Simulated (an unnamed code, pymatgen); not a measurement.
# LaInSi3: calculated diffraction lines

Space group I4mm (no. 107), a = 4.8529 Å, c = 9.2321 Å.

| site | atom | x | y | z |
| --- | --- | --- | --- | --- |
| 2a | La | 1/2 | 1/2 | 0.1054 |
| 2a | In | 0 | 0 | 0.2276 |
| 2a | Si | 1/2 | 1/2 | 0.4399 |
| 4b | Si | 0 | 1/2 | 0.3624 |

The structure is made up (other elements in a known structure type) and was relaxed with DFT (PBE) in that symmetry; it need not be stable.

Q: Which lines appear with neutrons of λ = 1.494 Å (absorption by In left out) between 5° and 60°, and how strong are they (lines of intensity 1 or more; no thermal factor)?

| 2θ (°) | d (Å) | I | hkl |
| --- | --- | --- | --- |
| 18.626 | 4.6160 | 1.1 | 002 |
| 20.029 | 4.2956 | 10.8 | 101 |
| 25.147 | 3.4315 | 21.2 | 110 |
| 31.477 | 2.7539 | 89.5 | 112 |
| 33.409 | 2.5989 | 88.1 | 103 |
| 35.861 | 2.4264 | 100.0 | 200 |
| 37.768 | 2.3080 | 9.8 | 004 |
| 41.413 | 2.1127 | 5.5 | 211 |
| 45.916 | 1.9151 | 9.2 | 114 |
| 49.819 | 1.7736 | 86.7 | 213 |
| 51.299 | 1.7257 | 15.6 | 105 |
| 51.619 | 1.7157 | 52.8 | 220 |
| 53.063 | 1.6723 | 21.7 | 204 |
| 55.916 | 1.5933 | 1.6 | 301 |
| 58.088 | 1.5387 | 1.9 | 006 |
| 58.257 | 1.5346 | 9.5 | 310 |

The strongest lines are 200 at 35.86°, 112 at 31.48° and 103 at 33.41°. These are simulated lines (pymatgen; kinematic powder neutron diffraction, constant wavelength, bound coherent scattering lengths of natural elements, Lorentz factor 1/(sin² θ cos θ), nuclear scattering alone).

Intensity goes as |F|² × multiplicity × Lorentz factor, with F = Σ b exp(−B s²) × Σ exp 2πi(hx + ky + lz) over the elements, s = sin θ/λ (b in fm):

| hkl | s (Å⁻¹) | La: b·T × phase sum | In: b·T × phase sum | Si: b·T × phase sum | abs F | m | L | I |
| --- | --- | --- | --- | --- | --- | --- | --- | --- |
| 200 | 0.206 | 8.24 × (2.00) | 4.07 × (2.00) | 4.15 × (6.00) | 49.5 | 4 | 11.1 | 100.0 |
| 103 | 0.192 | 8.24 × (0.81-1.83i) | 4.07 × (-0.82-1.82i) | 4.15 × (0.85-1.81i) | 30.8 | 8 | 12.6 | 88.1 |
| 213 | 0.282 | 8.24 × (0.81-1.83i) | 4.07 × (-0.82-1.82i) | 4.15 × (0.85-1.81i) | 30.8 | 16 | 6.2 | 86.7 |

For 200, |F| is 100 % of what all atoms in phase would give; for 103 it is 62 %.

What the underlying runs cost (LaInSi3), all on 4 threads of Arm Neoverse V2, shared host:

| program | run | level | atoms | k-mesh | cutoff | wall time |
| --- | --- | --- | --- | --- | --- | --- |
| pymatgen | neutron powder pattern | – | – | – | – | 1.4 s |
| unnamed code | cell relaxation | PBE | 5 | 8×8×8 | 420 eV | 36 s |

[A formula made up here can match a known compound.]
